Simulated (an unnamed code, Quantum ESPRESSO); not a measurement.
## GaSb (001), zinc blende: biaxial strain and the free axis

A thin film takes the in-plane lattice of its substrate and is free along the normal. How do the free axis and the stress follow the misfit? The strained cell has c along the film normal; unstrained it is a = 4.2737 Å, b = 4.2737 Å, c = 6.0439 Å, α = 90.00°, β = 90.00°, γ = 90.00°, with 4 atoms.

Calculated with Quantum ESPRESSO 7.5, LDA, GBRV 1.5 ultrasoft potentials, cutoff 680 eV, Fermi–Dirac smearing 0.02 eV, k-mesh 7×7×5, no spin polarisation, no spin-orbit coupling.

Relaxed positions at 0 %:

```
atom       x       y       z
  Sb  0.5000  0.0000  0.7500
  Sb  0.0000  0.5000  0.2500
  Ga  0.0000  0.0000  0.0000
  Ga  0.5000  0.5000  0.5000
```

```
ε∥ (%)   a (Å)   c (Å)  ε⊥ (%)  σ (GPa, tension positive)
    −3  4.1455  6.2012   2.603                      −3.17
    −2  4.1882  6.1470   1.707                      −2.06
     0  4.2737  6.0386  −0.087                      −0.09
     1  4.3164  5.9849  −0.976                       0.73
     2  4.3591  5.9270  −1.934                       1.54
     3  4.4019  5.8689  −2.895                       2.28
```

**Question.** A film of this kind shows the reflection with d = c/4 at 2θ = 60.758° (Cu Kα1, λ = 1.5406 Å). What are its in-plane strain and stress?

Least squares with y = y0 + y1 ε + y2 ε² (ε in %) gives ε⊥ = −0.075 + (−0.9137) ε + (−0.0080) ε² and σ = −0.11 + (0.905) ε + (−0.037) ε² GPa. The linear terms put the ratio of free to applied strain at −0.914 and the biaxial modulus at 90 GPa.

Bragg's law gives c = 4λ/(2 sin θ) = 6.0927 Å, so ε⊥ = 0.808 %. Solving the quadratic for the root near zero gives ε∥ = −0.98 % and σ = −1.03 GPa. The run was made at −1 % and its stress is −1.03 GPa.

For a cubic crystal strained in (001), ε⊥/ε∥ = −R with R = 2C12/C11, the modulus is C11 + C12 − 2C12²/C11 = C11(1 + R/2 − R²/2), so C11 = 87 GPa and C12 = 40 GPa.

The negative ε² term means that the crystal stiffens in compression and softens in tension.

The same fit over all rows at other levels or in other programs gives the strain ratio = −0.899 with PBEsol (Quantum ESPRESSO, GBRV), −0.906 with PBEsol (Quantum ESPRESSO, PseudoDojo) and −0.905 with PBEsol (unnamed code).

Measured cost of this study's runs, whether or not they are used above (GaSb), on shared hosts:

| program | run | level | atoms | k-mesh | cutoff | hardware | runs | wall time |
| --- | --- | --- | --- | --- | --- | --- | --- | --- |
| unnamed code | cell relaxation | PBEsol | 2 | 8×8×8 | 600 eV | 8 threads of Arm Neoverse V1 | 1 | 3.9 s |
| unnamed code | cell relaxation | PBEsol | 4 | 7×7×5 | 600 eV | 8 threads of Arm Neoverse V1 | 1 | 9.4 s |
| unnamed code | cell relaxation and bands | PBEsol | 4 | 7×7×5 | 600 eV | 8 threads of Arm Neoverse V1 | 6 | 15 to 17 s each |

[Logs are printed without paths, hosts, clocks, repeated set-up lines and the standing remarks that a program may print on its own settings, such as how far it seeks lower states.]
